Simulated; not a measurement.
# Metal on semiconductor: SiC/MoS2/MgB2, part 2 of 2

Is SiC/MoS2/MgB2 a contact for electrons or for holes? The semiconductor is SiC zinc blende(111), undoped, with its far face capped by hydrogen, and the metal is MgB2 AlB2(0001), with MoS2 3R layers between them (two layers in the relaxed core). After relaxation the nearest pair at the metal is Mg–S at 2.47 Å, along the normal. The common net has a side of 3.097 Å, which strains the semiconductor by +0.0 %, the layer between by -2.3 % and the metal by +0.9 %, against typed lattice constants near PBE's. The first steps treat the bulk crystals alone.

PBE+D3(BJ) DFT, plane waves, PAW files (the session's first sound run).

So far, transmission at the Fermi level (a spin, zone mean): step 5 (T(E) from the semiconductor into the metal, atomic planes …) 4.2e-4. Also channels of the lower lead: step 5 0.0278.

## (6) T(E) from the semiconductor into the metal, atomic planes in the barrier 6, gap between the electrodes 14.05 Å

System of this step: SiC/MoS2/MgB2. The cell holds 39 atoms: 7 C, 7 Si, 4 S, 2 Mo, 6 Mg, 12 B and 1 H. Its edges and angles: a = 3.097 Å, b = 3.097 Å, c = 63.576 Å, α = 90.0°, β = 90.0°, γ = 120.0°. Regions: left electrode, 14 atoms (7 C and 7 Si); barrier, 6 atoms (4 S and 2 Mo); right electrode, 18 atoms (6 Mg and 12 B). Vacuum lies along c.

A thicker layer between them.

Input file input.yaml:

```yaml
crystal:
  lattice:
    - [3.097, 0.0, 0.0]
    - [-1.5485, 2.6820806755, 0.0]
    - [0.0, 0.0, 63.5758701483]
  atoms:
    - { symbol: C, position: [0.66666667, 0.33333333, 0.1274068287] }
    - { symbol: Si, position: [0.0, 0.0, 0.1372002996] }
    - { symbol: C, position: [0.0, 0.0, 0.1668456325] }
    - { symbol: Si, position: [0.33333333, 0.66666667, 0.1766391033] }
    - { symbol: C, position: [0.33333333, 0.66666667, 0.2062844363] }
    - { symbol: Si, position: [0.66666667, 0.33333333, 0.2160779071] }
    - { symbol: C, position: [0.66666667, 0.33333333, 0.24572324] }
    - { symbol: Si, position: [0.0, 0.0, 0.2555167109] }
[... 27 atom lines left out ...]
    - { symbol: Mg, position: [0.66666667, 0.33333333, 0.862752888] }
    - { symbol: B, position: [0.0, 0.0, 0.8898953332] }
    - { symbol: B, position: [0.33333333, 0.66666667, 0.8898953332] }
    - { symbol: H, position: [0.66666667, 0.33333333, 0.1101046668] }
kpoints:
  mp_grid: { grid: [12, 12, 1] }
scf:
  occupations: { method: fermi_dirac, width: 0.1 }
  max_iter: 150
hamiltonian:
  xc: pbe
efield:
  axis: 3
  dipole_correction: true
output:
  transmission:
    kmesh: [18, 18]
    e_range: [-2.5, 2.5]
    de: 0.05
    leads: [[5, 7], [29, 32]]
  dos: { projected: true, e_range: [-6, 5], de: 0.05 }
  write_potential: true
  write_density: true
  volumetric_format: npy
```

Launch:

```sh
> dft run input.yaml --threads 4 --pin off --max-ram 16384MiB --backend cpu --events-out ev --progress --plain --runs-dir out
```

Elapsed: 1.9 min, on 4 threads of Intel Xeon Platinum 8488C (Sapphire Rapids), shared host; peak memory 2.9 GiB; 7.2 min of CPU time.

This step gave:

- free energy: -33164.6549 eV
- Fermi energy: 7.741 eV
- transmission at the Fermi level (a spin, zone mean): 2.21e-6
- potential step in the lower lead: 137 meV

One spin. Transmission, zone mean against energy, zero at the Fermi level:

energy (eV), transmission, zone mean and a bar:
```
   -2.400      0.017 ####
   -2.300      0.031 #######
   -2.200      0.000 
   -2.000      0.000 
   -1.800      0.000 
   -1.600      0.000 
   -1.400      0.000 
   -1.200      0.000 
   -1.000      0.000 
   -0.800      0.000 
   -0.600      0.000 
   -0.400      0.000 
   -0.200      0.000 
    0.000      0.000 
    0.200      0.000 
    0.400      0.000 
    0.600      0.010 ##
    0.800      0.004 #
    1.000      0.008 ##
    1.200      0.021 ####
    1.400      0.030 #######
    1.500      0.137 ##############################
    1.600      0.050 ###########
    1.750      0.078 #################
    1.800      0.020 ####
    2.000      0.100 ######################
    2.200      0.036 ########
    2.400      0.076 #################
```

One spin. Table of open channels, zone mean by energy, zero at the Fermi level:

```tsv
energy (eV)	lower lead	upper lead
-2.400	0.917	1.08
-2.200	0.620	1.02
-2.000	0.472	1.01
-1.800	0.324	0.910
-1.600	0.157	0.873
-1.400	0	0.873
-1.200	0	0.883
-1.000	0	0.901
-0.800	0	0.957
-0.600	0	0.846
-0.400	0	0.938
-0.200	0	0.846
0.000	0.0278	0.790
0.200	0.0648	0.827
0.400	0.120	0.657
0.600	0.139	0.639
0.800	0.213	0.614
1.000	0.269	0.596
1.200	0.306	0.614
1.400	0.343	0.596
1.600	0.472	0.633
1.800	0.528	0.633
2.000	0.602	0.657
2.200	0.639	0.679
2.400	0.769	0.753
```

Transmission over k1 and k2. At 0.0000 eV from the Fermi level.

Ten even steps from '_' (0.00 × 1e-4) to '@' (1.52 × 1e-4):
```
__::______________::________________
____________________________________
____________________________________
____________________________________
____________________________________
____________________________________
____________________________________
____________________________________
@@::______________________________::
____________________________________
____________________________________
____________________________________
____________________________________
____________________________________
____________________________________
____________________________________
__________________::______________::
@@________________@@________________
```
Columns: k1 (b1) from -0.5 to 0.444; rows upwards: k2 (b2) from -0.5 to 0.444.

Projected DOS an atom over height of the atomic layer and energy from the Fermi level. Layers: H C Si C Si C Si C Si C Si C Si C Si S Mo S S Mo S Mg B2 Mg B2 Mg B2 Mg B2 Mg B2 Mg B2; projections on atoms miss part of the total, and the computed bands can run out at the top of the range; a column is the mean of 3 neighbouring layers, the last of those left over.

Values in states/eV, 22 rows by 11 columns, each cell a mean:
```
0.23 0.22 0.28 0.28 0.33 0.12 0.07 0.22 0.15 0.14 0.15
0.28 0.26 0.30 0.25 0.30 0.08 0.03 0.14 0.17 0.16 0.14
0.26 0.29 0.33 0.24 0.47 0.30 0.11 0.06 0.10 0.09 0.12
0.20 0.25 0.35 0.26 0.45 0.23 0.35 0.13 0.12 0.10 0.14
0.18 0.16 0.18 0.22 0.32 0.29 0.53 0.12 0.09 0.08 0.07
0.11 0.12 0.15 0.13 0.21 0.78 0.68 0.14 0.13 0.06 0.08
0.04 0.10 0.11 0.13 0.21 0.74 0.88 0.12 0.07 0.05 0.06
0.02 0.07 0.08 0.08 0.15 0.98 1.15 0.08 0.08 0.06 0.13
0.01 0.05 0.07 0.07 0.19 1.02 0.78 0.09 0.10 0.07 0.23
0.00 0.01 0.01 0.03 0.14 0.39 0.39 0.15 0.20 0.11 0.22
0.00 0.00 0.01 0.03 0.15 0.46 0.23 0.13 0.22 0.12 0.27
0.00 0.00 0.00 0.00 0.00 0.02 0.02 0.13 0.29 0.18 0.33
0.02 0.02 0.00 0.00 0.00 0.05 0.08 0.12 0.30 0.16 0.33
0.13 0.16 0.09 0.06 0.01 0.30 0.48 0.13 0.34 0.17 0.35
0.20 0.37 0.25 0.25 0.04 0.75 0.70 0.17 0.43 0.22 0.41
0.32 0.65 0.42 0.48 0.10 0.56 0.65 0.23 0.33 0.17 0.29
0.35 0.64 0.42 0.64 0.22 0.78 0.84 0.20 0.31 0.18 0.27
0.32 0.62 0.46 0.64 0.36 0.81 0.86 0.19 0.31 0.16 0.27
0.32 0.62 0.48 0.59 0.43 0.90 0.80 0.19 0.25 0.15 0.22
0.33 0.61 0.48 0.60 0.50 0.90 0.92 0.14 0.25 0.14 0.21
0.31 0.40 0.32 0.47 0.49 0.61 0.57 0.16 0.21 0.12 0.21
0.38 0.33 0.32 0.41 0.42 0.51 0.90 0.13 0.21 0.11 0.21
```
Columns: height of the atomic layer (Å) from 7.94 to 54.9 (not evenly spaced); rows upwards: energy from the Fermi level (eV) from -6 to 5.

The semiconductor's channels close between -1.45 and -0.10 eV. In the worse lead the potential repeats within 137 meV, which the program flags as too much for a lead, so a field runs through the lead, as a polar stacking gives, or the lead is short. At one or more of this run's solves the program warned of density in the dipole ramp over its bound, where dipole, forces and levels can be off.

## (7) T(E) from the semiconductor into the metal, atomic planes in the barrier 9, gap between the electrodes 20.12 Å

System of this step: SiC/MoS2/MgB2. The cell holds 42 atoms: 7 C, 7 Si, 6 S, 3 Mo, 6 Mg, 12 B and 1 H. Its edges and angles: a = 3.097 Å, b = 3.097 Å, c = 69.652 Å, α = 90.0°, β = 90.0°, γ = 120.0°. Regions: left electrode, 14 atoms (7 C and 7 Si); barrier, 9 atoms (6 S and 3 Mo); right electrode, 18 atoms (6 Mg and 12 B). Vacuum lies along c.

Input file input.yaml:

```yaml
crystal:
  lattice:
    - [3.097, 0.0, 0.0]
    - [-1.5485, 2.6820806755, 0.0]
    - [0.0, 0.0, 69.6515814139]
  atoms:
    - { symbol: C, position: [0.66666667, 0.33333333, 0.1162931241] }
    - { symbol: Si, position: [0.0, 0.0, 0.1252323099] }
    - { symbol: C, position: [0.0, 0.0, 0.1522916788] }
    - { symbol: Si, position: [0.33333333, 0.66666667, 0.1612308647] }
    - { symbol: C, position: [0.33333333, 0.66666667, 0.1882902336] }
    - { symbol: Si, position: [0.66666667, 0.33333333, 0.1972294194] }
    - { symbol: C, position: [0.66666667, 0.33333333, 0.2242887883] }
    - { symbol: Si, position: [0.0, 0.0, 0.2332279742] }
[... 30 atom lines left out ...]
    - { symbol: Mg, position: [0.33333333, 0.66666667, 0.8747249611] }
    - { symbol: B, position: [0.66666667, 0.33333333, 0.8994997693] }
    - { symbol: B, position: [0.0, 0.0, 0.8994997693] }
    - { symbol: H, position: [0.66666667, 0.33333333, 0.1005002307] }
kpoints:
  mp_grid: { grid: [12, 12, 1] }
scf:
  occupations: { method: fermi_dirac, width: 0.1 }
  max_iter: 150
hamiltonian:
  xc: pbe
efield:
  axis: 3
  dipole_correction: true
output:
  transmission:
    kmesh: [18, 18]
    e_range: [-2.5, 2.5]
    de: 0.05
    leads: [[5, 7], [32, 35]]
  dos: { projected: true, e_range: [-6, 5], de: 0.05 }
  write_potential: true
  write_density: true
  volumetric_format: npy
```

Wall time 2.2 min (4 threads); peak memory 3.3 GiB; 8.7 min of CPU time.

One spin. Transmission, zone mean against energy, zero at the Fermi level:

```tsv
energy (eV)	transmission, zone mean
-2.50	0.00172
-2.35	0.00256
-2.15	8.1e-4
-2.00	3.3e-6
-1.80	3.6e-9
-1.65	5.7e-13
-1.45	0
-1.30	0
-1.10	0
-0.95	0
-0.80	0
-0.60	0
-0.45	0
-0.25	0
-0.10	4.5e-9
0.00	1.2e-8
0.10	2.0e-8
0.25	3.0e-8
0.45	2.2e-7
0.60	9.2e-5
0.80	2.0e-4
0.95	2.0e-5
1.10	2.4e-4
1.30	0.00385
1.35	0.0419
1.45	0.0227
1.65	0.0306
1.75	0.0632
1.80	0.0339
2.00	0.0495
2.10	0.0907
2.15	0.0685
2.35	0.0450
2.45	0.0696
2.50	0.0297
```

The semiconductor's channels close between -1.45 and -0.10 eV. In the worse lead the potential repeats within 137 meV, which the program flags as too much for a lead, so a field runs through the lead, as a polar stacking gives, or the lead is short. At one or more of this run's solves the program warned of density in the dipole ramp over its bound, where dipole, forces and levels can be off.

## (8) Comparing the runs

Times are for 4 threads of Intel Xeon Platinum 8488C (Sapphire Rapids), shared host. The series side by side:

```tsv
no.	gap between the electrodes (Å)	potential step in the lower lead (meV)	time	memory (GiB)
1	7.97	130.7	89 s	2.4
2	14.05	137	1.9 min	2.9
3	20.12	137.4	2.2 min	3.3
```

The runs together. The transmission, zone mean by energy, zero at the Fermi level:

```tsv
energy (eV)	7.97	14.05	20.12
-2.450	0.0297	0.0198	0.00124
-2.400	0.00434	0.0174	0.0121
-2.200	2.0e-4	2.1e-4	0.00205
-2.000	9.3e-5	9.1e-6	3.3e-6
-1.800	6.7e-8	2.4e-5	3.6e-9
-1.600	2.2e-9	1.2e-12	6.1e-12
-1.400	0	0	0
-1.200	0	0	0
-1.000	0	0	0
-0.800	0	0	0
-0.600	0	0	0
-0.400	0	0	0
-0.200	0	0	0
0.000	4.2e-4	2.2e-6	1.2e-8
0.200	0.00145	8.0e-6	2.7e-8
0.400	0.00164	2.3e-5	7.5e-8
0.600	0.00315	0.0103	9.2e-5
0.800	0.00550	0.00360	2.0e-4
1.000	0.0345	0.00814	1.3e-4
1.150	0.0425	0.00898	0.00519
1.200	0.0361	0.0205	7.2e-4
1.400	0.0229	0.0300	0.0288
1.500	0.0235	0.137	0.0299
1.600	0.0513	0.0504	0.0237
1.800	0.186	0.0197	0.0339
1.900	0.244	0.0281	0.0312
2.000	0.139	0.0997	0.0495
2.100	0.103	0.0629	0.0907
2.200	0.0814	0.0356	0.0628
2.400	0.0746	0.0759	0.0654
2.450	0.0804	0.0608	0.0696
```

## (9) The first cell with another functional, cutoff 500 eV

This step: r2SCAN DFT, plane waves, PAW files; ballistic transmission by layer matching between semi-infinite leads.

System of this step: SiC/MoS2/MgB2. The cell holds 36 atoms: 7 C, 7 Si, 2 S, 1 Mo, 6 Mg, 12 B and 1 H. Cell: a = 3.097 Å, b = 3.097 Å, c = 57.500 Å, α = 90.0°, β = 90.0°, γ = 120.0°. Regions: left electrode, 14 atoms (7 C and 7 Si); barrier, 3 atoms (2 S and 1 Mo); right electrode, 18 atoms (6 Mg and 12 B). Vacuum lies along c.

r2SCAN opens the gap somewhat, so the first cell is run again with it to see how the barriers share the change.

Input file input.yaml:

```yaml
crystal:
  lattice:
    - [3.097, 0.0, 0.0]
    - [-1.5485, 2.6820806755, 0.0]
    - [0.0, 0.0, 57.5001588826]
  atoms:
    - { symbol: C, position: [0.66666667, 0.33333333, 0.140869176] }
    - { symbol: Si, position: [0.0, 0.0, 0.1516974666] }
    - { symbol: C, position: [0.0, 0.0, 0.1844752514] }
    - { symbol: Si, position: [0.33333333, 0.66666667, 0.195303542] }
    - { symbol: C, position: [0.33333333, 0.66666667, 0.2280813269] }
    - { symbol: Si, position: [0.66666667, 0.33333333, 0.2389096175] }
    - { symbol: C, position: [0.66666667, 0.33333333, 0.2716874023] }
    - { symbol: Si, position: [0.0, 0.0, 0.2825156929] }
[... 24 atom lines left out ...]
    - { symbol: Mg, position: [0.0, 0.0, 0.8482507746] }
    - { symbol: B, position: [0.33333333, 0.66666667, 0.878261206] }
    - { symbol: B, position: [0.66666667, 0.33333333, 0.878261206] }
    - { symbol: H, position: [0.66666667, 0.33333333, 0.121738794] }
kpoints:
  mp_grid: { grid: [12, 12, 1] }
scf:
  occupations: { method: fermi_dirac, width: 0.1 }
  max_iter: 150
hamiltonian:
  xc: r2scan
efield:
  axis: 3
  dipole_correction: true
output:
  transmission:
    kmesh: [18, 18]
    e_range: [-2.5, 2.5]
    de: 0.05
    leads: [[5, 7], [26, 29]]
  dos: { projected: true, e_range: [-6, 5], de: 0.05 }
  write_potential: true
  write_density: true
  volumetric_format: npy
```

Run time: 2.2 min. Hardware: 4 threads; peak memory 3.7 GiB; 8.7 min of CPU time.

This step gave:

```yaml
free_energy: -26474.7324 eV
fermi_energy: 7.322 eV
transmission_at_the_fermi_level_a_spin_zone_mean: 2.71e-4
channels_of_the_lower_lead: 0.009259
potential_step_in_the_lower_lead: 131.7 meV
potential_step_in_the_upper_lead: 44.9 meV
```

One spin. The transmission, zone mean by energy, zero at the Fermi level:

```tsv
energy (eV)	transmission, zone mean
-2.50	2.9e-4
-2.35	8.1e-5
-2.25	2.6e-5
-2.10	6.7e-6
-1.95	2.4e-9
-1.80	0
-1.70	0
-1.55	0
-1.40	0
-1.30	0
-1.15	0
-1.00	0
-0.90	0
-0.75	0
-0.60	0
-0.45	0
-0.35	0
-0.20	0
-0.05	2.3e-4
0.00	2.7e-4
0.05	5.7e-4
0.20	0.00128
0.35	8.0e-4
0.45	0.00249
0.60	0.00286
0.75	0.00463
0.90	0.0334
1.00	0.0301
1.15	0.0532
1.30	0.0423
1.40	0.0273
1.55	0.0196
1.70	0.0503
1.80	0.134
1.95	0.217
2.00	0.234
2.10	0.140
2.25	0.0933
2.35	0.0691
2.50	0.0767
```

One spin. Table of open channels, zone mean by energy, zero at the Fermi level:

```tsv
energy (eV)	lower lead	upper lead
-2.50	0.620	1.05
-2.35	0.435	1
-2.25	0.380	1
-2.10	0.287	1.01
-1.95	0.157	0.966
-1.80	0.00309	0.910
-1.70	0	0.873
-1.55	0	0.855
-1.40	0	0.873
-1.30	0	0.836
-1.15	0	0.864
-1.00	0	0.901
-0.90	0	0.883
-0.75	0	0.864
-0.60	0	0.846
-0.45	0	0.864
-0.35	0	0.864
-0.20	0	0.772
-0.05	0.00926	0.790
0.00	0.00926	0.790
0.05	0.0278	0.790
0.20	0.0648	0.827
0.35	0.0648	0.704
0.45	0.120	0.639
0.60	0.139	0.639
0.75	0.176	0.651
0.90	0.213	0.596
1.00	0.231	0.596
1.15	0.306	0.577
1.30	0.343	0.614
1.40	0.343	0.633
1.55	0.398	0.596
1.70	0.472	0.633
1.80	0.528	0.633
1.95	0.528	0.633
2.10	0.602	0.657
2.25	0.639	0.657
2.35	0.639	0.657
2.50	0.769	0.716
```

Transmission over k1 and k2. At 0.0000 eV from the Fermi level.

Ten even steps from '0' (0.00 × 1e-2) to '9' (2.93 × 1e-2):
```
000000000000000000
000000000000000000
000000000000000000
000000000000000000
000000000000000000
000000000000000000
000000000000000000
000000000000000000
900000000000000000
000000000000000000
000000000000000000
000000000000000000
000000000000000000
000000000000000000
000000000000000000
000000000000000000
000000000000000000
900000000900000000
```
Columns: k1 (b1) from -0.5 to 0.444; rows upwards: k2 (b2) from -0.5 to 0.444.

Projected DOS an atom over height of the atomic layer and energy from the Fermi level. Layers: H C Si C Si C Si C Si C Si C Si C Si S Mo S Mg B2 Mg B2 Mg B2 Mg B2 Mg B2 Mg B2; projections on atoms miss part of the total, and the computed bands can run out at the top of the range; a column is the mean of 2 neighbouring layers, the last of those left over.

Ten even steps from '_' (0.00 states/eV) to '@' (1.66 states/eV), each cell a mean:
```
__..............______________
..::............______________
............::--..____________
__..................__________
____..__..........____________
______________..--..__________
______________..++____________
______________..++____________
______________::@@__________..
______________..--__________..
______________..--__....____..
________________..............
____________________..........
____________________..........
........________::............
..::::::....____--............
::----::::::....++::........__
..--::::----..::++............
..--::------::::==..........__
..--::--::------==..........__
::::----------::--____......__
..::::::::::--::==..__________
```
Columns: height of the atomic layer (Å) from 7.55 to 49.6 (not evenly spaced); rows upwards: energy from the Fermi level (eV) from -6 to 5.

The semiconductor's channels close between -1.80 and -0.10 eV. In the worse lead the potential repeats within 132 meV, which the program flags as too much for a lead, so a field runs through the lead, as a polar stacking gives, or the lead is short. At one or more of this run's solves the program warned of density in the dipole ramp over its bound, where dipole, forces and levels can be off.

## (10) The same cell, other settings

In this try the input is made faulty on purpose, to show what that does.

This step: PBE DFT, plane waves, PAW files; ballistic transmission by layer matching between semi-infinite leads; changed: scf.max_iter = 2.

input.yaml: that of step 9 with these lines changed.

```diff
@@ -46,5 +46,5 @@
   occupations: { method: fermi_dirac, width: 0.1 }
-  max_iter: 150
+  max_iter: 2
 hamiltonian:
-  xc: r2scan
+  xc: pbe
 efield:
```

It took 27 s on 4 threads; peak memory 2 GiB.

The run stopped without converging, so none of its numbers is a property of the system.

The program's message: “Error: did not converge after 2 iterations: dr2 = 7.37e-1 (threshold 1.00e-7), under the density mixer `msr1`, which `scf.mixing.algorithm: auto` chose by the deck's other keys (type `scf.mixing.algor …”

The fault put into the input: too few SCF iterations (scf.max_iter = 2).

## (11) What came out

```
valence edge of the semiconductor lead against the Fermi level, 3 planes    : -1.45 eV
conduction edge of the semiconductor lead against the Fermi level, 3 planes : -0.10 eV
valence edge of the semiconductor lead against the Fermi level, 6 planes    : -1.45 eV
conduction edge of the semiconductor lead against the Fermi level, 6 planes : -0.10 eV
valence edge of the semiconductor lead against the Fermi level, 9 planes    : -1.45 eV
conduction edge of the semiconductor lead against the Fermi level, 9 planes : -0.10 eV
valence edge of the semiconductor lead against the Fermi level, r2SCAN      : -1.80 eV
conduction edge of the semiconductor lead against the Fermi level, r2SCAN   : -0.10 eV
```

What this shows: The metal's Fermi level lies at the conduction edge of the semiconductor (edges at -1.45 and -0.10 eV), so no Schottky barrier is left for electrons in the semiconductor, and the layer between limits the current. The edges are read from the typed mesh and energy grid, to 0.05 eV at best; the semiconductor's potential still steps by 131 meV a period, so they depend on where the lead is cut. Adding 6 atomic planes to the layer under the metal moves the conduction edge by +0.00 eV, about one grid step or less. r2SCAN moves the edges to -1.80 and -0.10 eV, 1.70 eV apart on the grid against 1.35 eV. The semiconductor is undoped and only a few nanometres thick, with its far face capped by hydrogen. A semilocal functional narrows gaps, and the two barriers add up to the gap, so their sum is too small. No spin-orbit coupling, phonons, disorder or image charges enter; the interfaces are ordered, one cell wide and lattice-matched by strain. Semilocal gaps are too small, which can bring a band edge of the barrier nearer to the Fermi level than it is.

[Logs are printed without paths, hosts, clocks, repeated set-up lines and the standing remarks that a program may print on its own settings, such as how far it seeks lower states.]

[Hosts, paths, dates, database ids (printed as entryN), source tags and the programs' standing remarks are cut or masked in the printed files.]
